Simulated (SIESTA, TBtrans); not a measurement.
# Transport through 9 layers of MgO(001) between Fe (100) leads (relaxed at zero bias, lead layers held), part 3 of 4

Aim: how much does the transmission of 9 layers of MgO(001) between Fe (100) leads (relaxed at zero bias, lead layers held) hang on the level of theory, and what does each level cost? The current runs along the third cell vector; the first and last atoms are layers of the leads.

SIESTA 5.4.2 and TBtrans 5.4.2; PBE, numerical atomic orbitals (DZP), PseudoDojo norm-conserving files converted to PSML; other levels are named step by step (the session's first sound run).

So far. Step 3 (The electrode): SIESTA lists orbital radii in bohr. The longest on the lead's atoms, 6.58 bohr, is 3.48 Å, so two such orbitals overlap up to 6.96 Å; the nearest atoms of layers two apart are 10.23 Å apart. The projectors of the pseudopotentials let the Hamiltonian reach a little farther than the overlap. Step 4 (The junction at zero bias, case PBE, DZP, periodic): This run is periodic; the leads' self-energies come in only at the next step.

## Step 5: T(E) at 0 V, case PBE, DZP, periodic

This step: PBE, numerical atomic orbitals (DZP), PseudoDojo norm-conserving files converted to PSML; Hamiltonian of the periodic cell between leads' self-energies (TBtrans 5.4.2).

With the Hamiltonian fixed, the transmission follows on an energy grid along the real axis; no further self-consistency is needed.

Contents of TBT.fdf:

```
TS.Voltage 0 eV
TBT.HS DEV.TSHS
%block TBT.k
  18 0 0 0.0
  0 18 0 0.0
  0 0 1 0.0
%endblock TBT.k
%block TBT.Contour.line
  from -1.02 eV to 1.02 eV
  delta 0.04 eV
  method mid-rule
%endblock TBT.Contour.line
TBT.T.Bulk true
TBT.DOS.Gf true
TBT.T.Eig 0
TBT.Elecs.Eta 0.0001 eV
%include DEV.fdf
```

Command:

```bash
> OMP_NUM_THREADS=1 mpirun -n 4 tbtrans TBT.fdf > periodic.tbt0.out
```

The log of the run:

```text
[set-up: chosen lines alone; mixer, timer, moment and ruler lines and repeats of a warning are left out throughout]
                           *  WELCOME TO TBtrans  *
reinit: Reading from file TBT.fdf
reinit: System Label: DEV
tbt: Number of transport k-points = 164
tbt: Electronic temperature (reference)             =  300.0000 K
tbt: No applied bias
tbt:           >> Electrodes <<
tbt: >> Left
tbt:   Chemical shift                               =    0.000000 eV
tbt:   Electronic temperature                       =  300.000000 K
tbt:   Electrode self-energy imaginary Eta          =  0.1000E-03 eV
tbt: >> Right
tbt:   Chemical shift                               =    0.000000 eV
tbt:   Electronic temperature                       =  300.000000 K
tbt:   Electrode self-energy imaginary Eta          =  0.1000E-03 eV
ts:              >> TBtrans contour <<
 Left principal cell is perfect!
 Right principal cell is perfect!
Region (23): [A]-device
  [ 7 -- 29 ]
  [ 1 -- 6 ]
  [ 30 -- 35 ]
  [ 26 -- 29 ]
Region (5): [TRI] device region
tbt: [memory] sum of electrode and sparse: 12.430 MB
tbt: Estimated file size of DEV.TBT_UP.nc: 16.731 MB
[...]
Currents (ensure entire Fermi function window):
Left -> Right, V [V] / I [A]:  0.00000     V /  0.00000     A
Left -> Right, V [V] / P [W]:  0.00000     V /  0.00000     W
[...]
tbt: Estimated file size of DEV.TBT_DN.nc: 16.731 MB
[...]
Currents (ensure entire Fermi function window):
Left -> Right, V [V] / I [A]:  0.00000     V /  0.00000     A
Left -> Right, V [V] / P [W]:  0.00000     V /  0.00000     W
```

Run time: 9.5 min. Hardware: 4 MPI ranks of Arm Neoverse V2, shared host; peak memory 0.31 GiB.

Numbers from this step:

```yaml
transmission_of_spin_up: 1.41e-6
transmission_of_spin_down: 9.97e-9
open_channels_spin_up: 1.868
open_channels_spin_down: 0.9433
conductance: 8.06e-7 G₀
conductance_per_area: 7.60e8 S/m²
```

Each spin. Transmission against energy, zero at the Fermi level:

| energy (eV) | up | down |
| --- | --- | --- |
| -1.000 | 5.8e-7 | 6.5e-9 |
| -0.920 | 7.6e-7 | 6.8e-9 |
| -0.800 | 9.1e-7 | 4.6e-9 |
| -0.720 | 9.5e-7 | 3.9e-9 |
| -0.600 | 9.9e-7 | 3.7e-9 |
| -0.520 | 1.0e-6 | 3.0e-9 |
| -0.440 | 1.1e-6 | 2.8e-9 |
| -0.320 | 1.1e-6 | 2.8e-9 |
| -0.240 | 1.2e-6 | 3.3e-9 |
| -0.160 | 1.2e-6 | 3.4e-9 |
| -0.040 | 1.4e-6 | 2.7e-9 |
| 0.000 | 1.4e-6 | 1.0e-8 |
| 0.040 | 1.5e-6 | 7.8e-7 |
| 0.160 | 1.7e-6 | 2.6e-9 |
| 0.240 | 1.8e-6 | 8.8e-8 |
| 0.320 | 2.0e-6 | 4.3e-9 |
| 0.440 | 2.4e-6 | 1.3e-8 |
| 0.520 | 2.7e-6 | 2.5e-8 |
| 0.600 | 3.1e-6 | 4.3e-8 |
| 0.720 | 3.9e-6 | 2.1e-7 |
| 0.800 | 4.6e-6 | 2.7e-7 |
| 0.920 | 6.1e-6 | 5.7e-7 |
| 1.000 | 7.5e-6 | 1.1e-6 |

At the mean Fermi level; k in fractions of b1, b2. Transmission by k, spin up, the first 40 of 164 rows:

| k1 | k2 | weight | t |
| --- | --- | --- | --- |
| -0.4444 | 0 | 0.006173 | 9.19e-11 |
| -0.3889 | 0 | 0.006173 | 4.83e-12 |
| -0.3333 | 0 | 0.006173 | 9.71e-11 |
| -0.2778 | 0 | 0.006173 | 4.30e-11 |
| -0.2222 | 0 | 0.006173 | 9.78e-11 |
| -0.1667 | 0 | 0.006173 | 8.67e-8 |
| -0.1111 | 0 | 0.006173 | 4.35e-6 |
| -0.05556 | 0 | 0.006173 | 5.19e-5 |
| 0 | 0 | 0.003086 | 1.23e-4 |
| 0.5 | 0 | 0.003086 | 1.79e-18 |
| -0.4444 | 0.05556 | 0.006173 | 1.34e-11 |
| -0.3889 | 0.05556 | 0.006173 | 1.26e-11 |
| -0.3333 | 0.05556 | 0.006173 | 1.74e-10 |
| -0.2778 | 0.05556 | 0.006173 | 2.70e-11 |
| -0.2222 | 0.05556 | 0.006173 | 4.98e-11 |
| -0.1667 | 0.05556 | 0.006173 | 6.41e-8 |
| -0.1111 | 0.05556 | 0.006173 | 2.13e-6 |
| -0.05556 | 0.05556 | 0.006173 | 2.24e-5 |
| 0 | 0.05556 | 0.006173 | 5.19e-5 |
| 0.05556 | 0.05556 | 0.006173 | 2.24e-5 |
| 0.1111 | 0.05556 | 0.006173 | 2.13e-6 |
| 0.1667 | 0.05556 | 0.006173 | 6.41e-8 |
| 0.2222 | 0.05556 | 0.006173 | 4.98e-11 |
| 0.2778 | 0.05556 | 0.006173 | 2.70e-11 |
| 0.3333 | 0.05556 | 0.006173 | 1.74e-10 |
| 0.3889 | 0.05556 | 0.006173 | 1.26e-11 |
| 0.4444 | 0.05556 | 0.006173 | 1.34e-11 |
| 0.5 | 0.05556 | 0.006173 | 1.01e-15 |
| -0.4444 | 0.1111 | 0.006173 | 9.17e-12 |
| -0.3889 | 0.1111 | 0.006173 | 1.02e-11 |
| -0.3333 | 0.1111 | 0.006173 | 2.62e-10 |
| -0.2778 | 0.1111 | 0.006173 | 4.47e-12 |
| -0.2222 | 0.1111 | 0.006173 | 2.17e-10 |
| -0.1667 | 0.1111 | 0.006173 | 1.95e-8 |
| -0.1111 | 0.1111 | 0.006173 | 3.39e-7 |
| -0.05556 | 0.1111 | 0.006173 | 2.13e-6 |
| 0 | 0.1111 | 0.006173 | 4.35e-6 |
| 0.05556 | 0.1111 | 0.006173 | 2.13e-6 |
| 0.1111 | 0.1111 | 0.006173 | 3.39e-7 |
| 0.1667 | 0.1111 | 0.006173 | 1.95e-8 |

Mulliken DOS an atom, spin up over height of the atomic layer and energy from the Fermi level.

log10 of the mean of each cell in states/eV; the least values stand at a floor. Values, 12 rows by 14 columns:
```
-0.8 -0.9 -1.6 -2.5 -3.7 -4.0 -4.8 -4.0 -3.7 -2.5 -1.6 -0.9 -0.8 -0.8
-0.8 -0.8 -1.6 -2.5 -3.7 -4.1 -4.9 -4.1 -3.7 -2.5 -1.6 -0.8 -0.8 -0.8
-0.8 -0.8 -1.6 -2.5 -3.8 -4.1 -5.0 -4.1 -3.7 -2.6 -1.6 -0.8 -0.8 -0.8
-0.8 -0.9 -1.6 -2.6 -3.8 -4.2 -5.0 -4.2 -3.8 -2.6 -1.6 -0.9 -0.8 -0.8
-0.8 -0.9 -1.7 -2.6 -3.8 -4.2 -5.0 -4.2 -3.8 -2.6 -1.7 -1.0 -0.9 -0.8
-0.7 -0.9 -1.7 -2.6 -3.8 -4.3 -5.0 -4.3 -3.8 -2.6 -1.7 -1.0 -0.8 -0.6
-0.4 -0.8 -1.7 -2.6 -3.8 -4.3 -5.0 -4.3 -3.8 -2.6 -1.7 -0.8 -0.5 -0.3
-0.2 -0.6 -1.6 -2.6 -3.7 -4.4 -5.0 -4.4 -3.5 -2.5 -1.4 -0.4  0.0  0.4
-0.1 -0.6 -1.7 -2.6 -3.7 -4.4 -5.0 -4.4 -3.7 -2.6 -1.7 -0.6 -0.1 -0.1
-0.1 -0.5 -1.7 -2.6 -3.7 -4.5 -5.0 -4.4 -3.6 -2.5 -1.7 -0.5  0.0  0.0
 0.0 -0.4 -1.7 -2.5 -3.7 -4.5 -5.0 -4.4 -3.6 -2.5 -1.6 -0.4  0.0  0.0
 0.2 -0.2 -1.6 -2.5 -3.7 -4.6 -4.9 -4.4 -3.5 -2.4 -1.6 -0.3  0.1  0.0
```
Columns: height of the atomic layer (Å) from 9.31 to 35.3 (not evenly spaced); rows upwards: energy from the Fermi level (eV) from -1 to 1.

At the mean Fermi level; k in fractions of b1, b2. Transmission by k, spin down, the first 40 of 164 rows:

| k1 | k2 | weight | t |
| --- | --- | --- | --- |
| -0.4444 | 0 | 0.006173 | 5.87e-11 |
| -0.3889 | 0 | 0.006173 | 9.35e-11 |
| -0.3333 | 0 | 0.006173 | 1.90e-13 |
| -0.2778 | 0 | 0.006173 | 1.83e-12 |
| -0.2222 | 0 | 0.006173 | 7.80e-14 |
| -0.1667 | 0 | 0.006173 | 8.61e-15 |
| -0.1111 | 0 | 0.006173 | 6.15e-13 |
| -0.05556 | 0 | 0.006173 | 1.79e-12 |
| 0 | 0 | 0.003086 | 7.75e-12 |
| 0.5 | 0 | 0.003086 | 4.85e-11 |
| -0.4444 | 0.05556 | 0.006173 | 9.22e-11 |
| -0.3889 | 0.05556 | 0.006173 | 4.49e-10 |
| -0.3333 | 0.05556 | 0.006173 | 1.36e-7 |
| -0.2778 | 0.05556 | 0.006173 | 1.43e-7 |
| -0.2222 | 0.05556 | 0.006173 | 1.53e-8 |
| -0.1667 | 0.05556 | 0.006173 | 2.47e-9 |
| -0.1111 | 0.05556 | 0.006173 | 7.08e-10 |
| -0.05556 | 0.05556 | 0.006173 | 9.93e-9 |
| 0 | 0.05556 | 0.006173 | 1.79e-12 |
| 0.05556 | 0.05556 | 0.006173 | 9.93e-9 |
| 0.1111 | 0.05556 | 0.006173 | 7.08e-10 |
| 0.1667 | 0.05556 | 0.006173 | 2.47e-9 |
| 0.2222 | 0.05556 | 0.006173 | 1.53e-8 |
| 0.2778 | 0.05556 | 0.006173 | 1.43e-7 |
| 0.3333 | 0.05556 | 0.006173 | 1.36e-7 |
| 0.3889 | 0.05556 | 0.006173 | 4.49e-10 |
| 0.4444 | 0.05556 | 0.006173 | 9.22e-11 |
| 0.5 | 0.05556 | 0.006173 | 1.49e-10 |
| -0.4444 | 0.1111 | 0.006173 | 8.45e-12 |
| -0.3889 | 0.1111 | 0.006173 | 1.50e-9 |
| -0.3333 | 0.1111 | 0.006173 | 3.62e-8 |
| -0.2778 | 0.1111 | 0.006173 | 9.33e-9 |
| -0.2222 | 0.1111 | 0.006173 | 1.85e-9 |
| -0.1667 | 0.1111 | 0.006173 | 2.51e-9 |
| -0.1111 | 0.1111 | 0.006173 | 1.10e-9 |
| -0.05556 | 0.1111 | 0.006173 | 7.08e-10 |
| 0 | 0.1111 | 0.006173 | 6.15e-13 |
| 0.05556 | 0.1111 | 0.006173 | 7.08e-10 |
| 0.1111 | 0.1111 | 0.006173 | 1.10e-9 |
| 0.1667 | 0.1111 | 0.006173 | 2.51e-9 |

Mulliken DOS an atom, spin down over height of the atomic layer and energy from the Fermi level.

log10 of the mean of each cell in states/eV; the least values stand at a floor. Values, 12 rows by 14 columns:
```
-0.6 -0.3 -2.0 -2.7 -4.2 -4.3 -4.8 -4.3 -4.3 -2.8 -2.2 -0.5 -0.6 -0.4
-0.9 -0.5 -2.2 -3.0 -4.6 -4.5 -4.8 -4.5 -4.7 -3.0 -2.4 -0.5 -0.9 -0.5
-1.1 -0.4 -2.2 -3.2 -4.7 -4.8 -4.8 -4.8 -4.8 -3.3 -2.5 -0.6 -1.2 -0.5
-0.8  0.2 -1.1 -2.6 -4.4 -4.8 -4.8 -4.8 -3.5 -3.6 -1.2  0.6 -0.3  0.3
 0.0  0.7 -1.3 -2.9 -4.0 -4.7 -4.8 -4.8 -4.5 -3.2 -1.8 -0.1 -1.1 -0.6
 0.0  0.6 -1.3 -2.3 -4.1 -3.9 -4.8 -4.5 -4.0 -2.8 -1.5  0.3 -0.3 -0.5
-0.5 -0.3 -2.1 -3.6 -4.5 -4.8 -4.8 -4.8 -4.5 -3.7 -2.2 -0.3 -0.5 -0.4
-0.3 -0.3 -2.0 -3.3 -4.4 -4.8 -4.8 -4.8 -4.4 -3.3 -2.0 -0.3 -0.3 -0.3
-0.1 -0.2 -1.8 -3.1 -4.3 -4.8 -4.8 -4.8 -4.3 -3.1 -1.8 -0.2 -0.1 -0.1
-0.1 -0.1 -1.6 -3.0 -4.0 -4.8 -4.8 -4.8 -4.0 -3.0 -1.6 -0.1  0.0  0.0
 0.0 -0.1 -1.7 -3.2 -4.1 -4.8 -4.8 -4.8 -4.0 -3.1 -1.6 -0.1  0.0  0.1
 0.0 -0.2 -1.8 -3.5 -4.2 -4.8 -4.8 -4.8 -4.1 -3.4 -1.8 -0.2  0.0  0.0
```
Columns: height of the atomic layer (Å) from 9.31 to 35.3 (not evenly spaced); rows upwards: energy from the Fermi level (eV) from -1 to 1.

Each spin. Open channels of the lead against energy, zero at the Fermi level:

| energy (eV) | up | down |
| --- | --- | --- |
| -1.000 | 2.57 | 2.35 |
| -0.920 | 2.92 | 2.29 |
| -0.880 | 2.70 | 2.24 |
| -0.800 | 2.58 | 2.30 |
| -0.720 | 2.35 | 2.31 |
| -0.640 | 2.32 | 2.61 |
| -0.600 | 2.35 | 2.71 |
| -0.520 | 2.27 | 2.54 |
| -0.440 | 2.23 | 2.45 |
| -0.360 | 2.21 | 2.21 |
| -0.320 | 2.13 | 1.98 |
| -0.240 | 2.20 | 1.82 |
| -0.160 | 2.10 | 1.61 |
| -0.120 | 2.11 | 1.51 |
| -0.040 | 1.93 | 1.04 |
| 0.000 | 1.87 | 0.943 |
| 0.040 | 1.73 | 0.893 |
| 0.120 | 1.38 | 0.845 |
| 0.160 | 1.21 | 0.845 |
| 0.240 | 1.09 | 0.771 |
| 0.320 | 0.978 | 0.721 |
| 0.360 | 0.978 | 0.697 |
| 0.440 | 1.00 | 0.759 |
| 0.520 | 1.07 | 0.802 |
| 0.600 | 1.10 | 0.814 |
| 0.640 | 1.10 | 0.814 |
| 0.720 | 1.10 | 1.01 |
| 0.800 | 1.11 | 1.07 |
| 0.880 | 1.13 | 1.16 |
| 0.920 | 1.13 | 1.23 |
| 1.000 | 1.16 | 1.56 |

Each spin; device region. The density of states by energy, zero at the Fermi level; read off at these points; values in states/eV:

| energy (eV) | up | down |
| --- | --- | --- |
| -1.000 | 6.67 | 4.16 |
| -0.960 | 4.46 | 4.23 |
| -0.880 | 4.35 | 4.37 |
| -0.840 | 4.05 | 4.04 |
| -0.800 | 3.98 | 4.36 |
| -0.720 | 3.73 | 4.83 |
| -0.680 | 4.18 | 4.96 |
| -0.640 | 3.52 | 4.59 |
| -0.560 | 3.22 | 4.46 |
| -0.520 | 3.07 | 3.93 |
| -0.440 | 2.99 | 3.42 |
| -0.400 | 2.89 | 3.12 |
| -0.360 | 2.92 | 5.44 |
| -0.320 | 14.1 | 2.78 |
| -0.280 | 2.55 | 2.70 |
| -0.240 | 2.30 | 2.47 |
| -0.200 | 2.22 | 2.52 |
| -0.120 | 1.82 | 2.42 |
| -0.080 | 1.61 | 1.86 |
| -0.040 | 1.43 | 1.67 |
| 0.000 | 1.27 | 1.90 |
| 0.040 | 1.08 | 5.22 |
| 0.080 | 0.948 | 2.62 |
| 0.120 | 0.825 | 21.7 |
| 0.200 | 0.742 | 17.3 |
| 0.240 | 0.828 | 2.99 |
| 0.280 | 0.712 | 7.73 |
| 0.360 | 0.760 | 1.98 |
| 0.400 | 0.809 | 25.0 |
| 0.440 | 0.791 | 0.963 |
| 0.520 | 0.843 | 1.03 |
| 0.560 | 0.899 | 1.06 |
| 0.640 | 0.904 | 0.937 |
| 0.680 | 0.921 | 1.58 |
| 0.720 | 0.931 | 1.11 |
| 0.800 | 0.876 | 1.24 |
| 0.840 | 0.872 | 1.31 |
| 0.880 | 0.940 | 1.98 |
| 0.960 | 0.803 | 1.73 |
| 1.000 | 0.797 | 2.01 |

The conductance is 8.1e-7 G0. That is a thermal mean; T at the Fermi level itself gives 7.1e-7 G0, and T(E) is not smooth near it. By hand: With G0 = 2e²/h = 77.48 µS, G = 8.1e-7 × 77.48 µS = 6.2e-5 µS, a resistance of 16.0 GΩ a cell. Per area that is a resistance of 1315 Ω µm². The largest transmission for spin up lies at normal incidence, 1.2e-4. The largest transmission for spin down lies at k = (-0.28, 0.06), 1.4e-7.

## Step 6: Self-consistent junction, 0 V, case basis SZP

This step: PBE, numerical atomic orbitals (SZP), PseudoDojo norm-conserving files converted to PSML; periodic run of the junction (SIESTA 5.4.2).

Changed here: basis SZP. A smaller basis is cheaper as a rule and a larger one more complete; the conductance shows what that is worth. The electrode was run again at this level first.

Contents of DEV.fdf:

```
SystemLabel DEV
NumberOfAtoms 35
NumberOfSpecies 3
%block ChemicalSpeciesLabel
  1 26 Fe
  2 8 O
  3 12 Mg
%endblock ChemicalSpeciesLabel
LatticeConstant 1.0 Ang
%block LatticeVectors
  2.866000 0.000000 0.000000
  0.000000 2.866000 0.000000
  0.000000 0.000000 44.588000
%endblock LatticeVectors
AtomicCoordinatesFormat Ang
%block AtomicCoordinatesAndAtomicSpecies
  0.000000 0.000000 0.716500 1
  1.433000 1.433000 2.149500 1
  0.000000 0.000000 3.582500 1
  1.433000 1.433000 5.015500 1
  0.000000 0.000000 6.448500 1
  1.433000 1.433000 7.881500 1
  -0.000000 -0.000000 9.312328 1
  1.433000 1.433000 10.655869 1
  1.433000 1.433000 12.914403 2
  -0.000000 -0.000000 12.873968 3
  0.000000 -0.000000 15.072355 2
  1.433000 1.433000 15.084526 3
  1.433000 1.433000 17.239308 2
  -0.000000 -0.000000 17.239498 3
  0.000000 0.000000 19.404437 2
  1.433000 1.433000 19.401972 3
  1.433000 1.433000 21.579279 2
  0.000000 0.000000 21.585780 3
  -0.000000 -0.000000 23.747443 2
  1.433000 1.433000 23.750431 3
  1.433000 1.433000 25.913920 2
  -0.000000 0.000000 25.910715 3
  -0.000000 0.000000 28.098534 2
  1.433000 1.433000 28.096143 3
  1.433000 1.433000 30.267984 2
  0.000000 0.000000 30.314788 3
  1.433000 1.433000 32.518975 1
  -0.000000 -0.000000 33.856780 1
  1.433000 1.433000 35.289434 1
  0.000000 0.000000 36.706500 1
  1.433000 1.433000 38.139500 1
  0.000000 0.000000 39.572500 1
  1.433000 1.433000 41.005500 1
  0.000000 0.000000 42.438500 1
  1.433000 1.433000 43.871500 1
%endblock AtomicCoordinatesAndAtomicSpecies
%block DM.InitSpin
  1 2.60
  2 2.60
  3 2.60
  4 2.60
  5 2.60
  6 2.60
  7 2.60
  8 2.60
  27 2.60
  28 2.60
  29 2.60
  30 2.60
  31 2.60
  32 2.60
  33 2.60
  34 2.60
  35 2.60
%endblock DM.InitSpin
XC.Functional GGA
XC.Authors PBE
PAO.BasisSize SZP
PAO.EnergyShift 0.01 Ry
PAO.SplitNorm 0.15
Mesh.Cutoff 300 Ry
ElectronicTemperature 300 K
Spin polarized
MaxSCFIterations 200
SCF.MustConverge true
SCF.DM.Tolerance 0.0001
SCF.H.Tolerance 0.001 eV
SCF.Mixer.Method Pulay
SCF.Mixer.Weight 0.05
SCF.Mixer.History 10
WriteMullikenPop 1
%block kgrid.MonkhorstPack
  10 0 0 0.0
  0 10 0 0.0
  0 0 2 0.0
%endblock kgrid.MonkhorstPack
%block TS.Elecs
  Left
  Right
%endblock TS.Elecs
%block TS.Elec.Left
  HS ELEC.TSHS
  DM-init bulk
  chemical-potential Left
  semi-inf-direction -A3
  electrode-position 1
  bulk true
  Eta 0.0001 eV
  Out-of-core false
  tbt.Out-of-core false
%endblock TS.Elec.Left
%block TS.Elec.Right
  HS ELEC.TSHS
  DM-init bulk
  chemical-potential Right
  semi-inf-direction +A3
  electrode-position end -1
  bulk true
  Eta 0.0001 eV
  Out-of-core false
  tbt.Out-of-core false
%endblock TS.Elec.Right
%block TS.ChemPots
  Left
  Right
%endblock TS.ChemPots
%block TS.ChemPot.Left
  mu V/2
  contour.eq
    begin
      C-Left
      T-Left
    end
%endblock TS.ChemPot.Left
%block TS.Contour.C-Left
  part circle
  from -110.0 eV + V/2 to -10 kT + V/2
  points 40
  method g-legendre
%endblock TS.Contour.C-Left
%block TS.Contour.T-Left
  part tail
  from prev to inf
  points 10
  method g-fermi
%endblock TS.Contour.T-Left
%block TS.ChemPot.Right
  mu -V/2
  contour.eq
    begin
      C-Right
      T-Right
    end
%endblock TS.ChemPot.Right
%block TS.Contour.C-Right
  part circle
  from -110.0 eV - V/2 to -10 kT - V/2
  points 40
  method g-legendre
%endblock TS.Contour.C-Right
%block TS.Contour.T-Right
  part tail
  from prev to inf
  points 10
  method g-fermi
%endblock TS.Contour.T-Right
TS.Elecs.Neglect.Principal true
TS.Contours.Eq.Pole 2.5 eV
%block TS.Contours.nEq
  neq
%endblock TS.Contours.nEq
%block TS.Contour.nEq.neq
  part line
  from -|V|/2 - 5 kT to |V|/2 + 5 kT
  delta 0.02 eV
  method mid-rule
%endblock TS.Contour.nEq.neq
Diag.ParallelOverK true
SaveElectrostaticPotential true
DM.UseSaveDM true
SolutionMethod diagon
TS.HS.Save true
```

Command:

```bash
> OMP_NUM_THREADS=1 mpirun -n 4 siesta DEV.fdf > szp.scf0.out
```

The log of the run:

```text
[...]
initatomlists: Number of atoms, orbitals, and projectors:     35   374   495
siesta: k-grid: Number of k-points = 116
Attempting to read DM from file... Failed...
InitMesh: MESH = 30 x 30 x 480 = 432000
[...]
iscf     Eharris(eV)        E_KS(eV)     FreeEng(eV)     dDmax    Ef(eV) dHmax(eV)
[...]
scf:   59   -76560.054509   -76560.054504   -76560.095256  0.000099 -3.685558  0.001567
   scf:   60   -76560.054509   -76560.054507   -76560.095256  0.000021 -3.685560  0.001952
   scf:   61   -76560.054495   -76560.054501   -76560.095257  0.000134 -3.685588  0.000694
   scf:   62   -76560.054495   -76560.054498   -76560.095257  0.000072 -3.685622  0.000499
[...]
SCF Convergence by DM+H criterion
max |DM_out - DM_in|         :     0.0000721223
max |H_out - H_in|      (eV) :     0.0004985969
SCF cycle converged after 62 iterations
siesta:         Total =  -76560.054498
siesta:         Fermi =      -3.685622
Job completed
```

Wall time 13 min (4 MPI ranks); peak memory 1.1 GiB.

This step gave:

| Quantity | Value |
| --- | --- |
| free energy | -76560.0953 eV |
| Fermi energy | -3.686 eV |
| orbitals | 374 |

Mulliken moment by element, in μB:

| element | atoms | mean | spread (r.m.s.) | least | largest |
| --- | --- | --- | --- | --- | --- |
| Fe | 17 | 2.37 | 0.29 | 2.16 | 3.12 |
| O | 9 | 0.01 | 0.02 | 0.00 | 0.04 |
| Mg | 9 | -0.02 | 0.03 | -0.08 | 0.01 |

The atoms farthest from the mean of their element:

| atom | x, y, z (Å) | Mulliken moment (μB) |
| --- | --- | --- |
| Fe8 | 1.43, 1.43, 10.66 | 3.12 |
| Fe27 | 1.43, 1.43, 32.52 | 3.12 |
| Fe35 | 1.43, 1.43, 43.87 | 2.16 |
| Fe34 | 0.00, 0.00, 42.44 | 2.19 |
| Fe1 | 0.00, 0.00, 0.72 | 2.19 |
| Fe2 | 1.43, 1.43, 2.15 | 2.20 |
| Fe33 | 1.43, 1.43, 41.01 | 2.21 |
| Fe3 | 0.00, 0.00, 3.58 | 2.22 |

The largest force on an atom between the electrode layers is 0.45 eV/Å.

(Part 3 of 4 ends here.)

[Logs are printed without paths, hosts, clocks, repeated set-up lines and the standing remarks that a program may print on its own settings, such as how far it seeks lower states.]

[Hosts, paths, dates, database ids (printed as entryN), source tags and the programs' standing remarks are cut or masked in the printed files.]

[The hand estimate by Mott's formula is printed only where it lies within 25 % of the full integral.]
